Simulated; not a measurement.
# Calculated records

```xyz
24
Lattice="5.841 0.000 0.000 0.000 5.841 0.000 0.000 0.000 5.841" Properties=species:S:1:pos:R:3 pbc="T T T" subject="Effective band structure of Be10PtCo (Co on 50 % of the Pt sites, one arrangement)" method="DFT, PBE, plane-wave PAW, default files, scalar-relativistic" program="unnamed code" settings_of_one_run="cutoff 420 eV, 6×6×6 k-mesh, Fermi-Dirac occupations, smearing width 0.05 eV, collinear spin, photon energies (21.2, 40.8, 1486.7, 2984.3, 9251.7) eV, gaussian fwhm 0.15 eV, lorentzian fwhm at zero 0.2 eV, sample temperature 77 K, light unpolarised, analyser angle 54.7 deg from the beam (unpolarised) or the polarisation (linear), emission gaussian fwhm 0.2 eV, DOS method Gaussian, spectral half width 0.2 eV, supercell matrix ([-1, 1, 1], [1, -1, 1], [1, 1, -1]), paw, starting moments on Co, summing to 4 μB" cost="3 runs, 2.5 min in all on 8 threads of AMD EPYC 7B13 (Zen 3), shared host (the runs of this entry)" notes="The structure was built from a prototype and need not be the compound’s stable phase. The program’s warnings: gradients without spin orbit, moment headroom below auto and seeded moment not kept. Spin–orbit coupling is left out, which matters for the heavy atoms here." least_gap_of_the_main_run_on_its_meshes_and_path="under 0.05 eV or none" weight_of_the_stored_levels_near_the_edges_6_ev_each_way_at_most_held_by_levels_of_under_half_a_state="29 %, in 15.0 levels a point" strongest_listed_peak_within_13_ev_of_the_zero_at_1486p7_ev="4.9 eV binding, mostly Pt 5d" strongest_listed_peak_within_13_ev_of_the_zero_at_21p2_ev="4.9 eV binding, mostly Pt 5d" co_3d_centre_of_the_filled_part="-1.50 eV (8.3 states an atom)"
Co    0.000    0.000    0.000
Pt    2.920    2.920    0.000
Co    2.920    0.000    2.920
Pt    0.000    2.920    2.920
Be    3.634    2.150    3.634
Be    0.746    5.146    3.666
Be    0.714    2.150    0.714
Be    3.666    5.146    0.746
Be    3.634    3.691    2.207
Be    0.746    0.694    2.175
Be    0.714    3.691    5.127
Be    3.666    0.694    5.095
Be    2.207    3.691    3.634
Be    5.095    0.694    3.666
Be    5.127    3.691    0.714
Be    2.175    0.694    0.746
Be    2.207    2.150    2.207
Be    5.095    5.146    2.175
Be    5.127    2.150    5.127
Be    2.175    5.146    5.095
Be    4.381    4.459    4.381
Be    1.460    1.382    4.381
Be    1.460    4.459    1.460
Be    4.381    1.382    1.460
```

[Logs are printed without paths, hosts, clocks, repeated set-up lines and the standing remarks that a program may print on its own settings, such as how far it seeks lower states.]

[Hosts, paths, dates, database ids (printed as entryN), source tags and the programs' standing remarks are cut or masked in the printed files.]

[Maps of the electrostatic potential energy from the program leave out the sawtooth potential of an applied field or a dipole correction, so their vacuum need not be flat; work functions include it.]
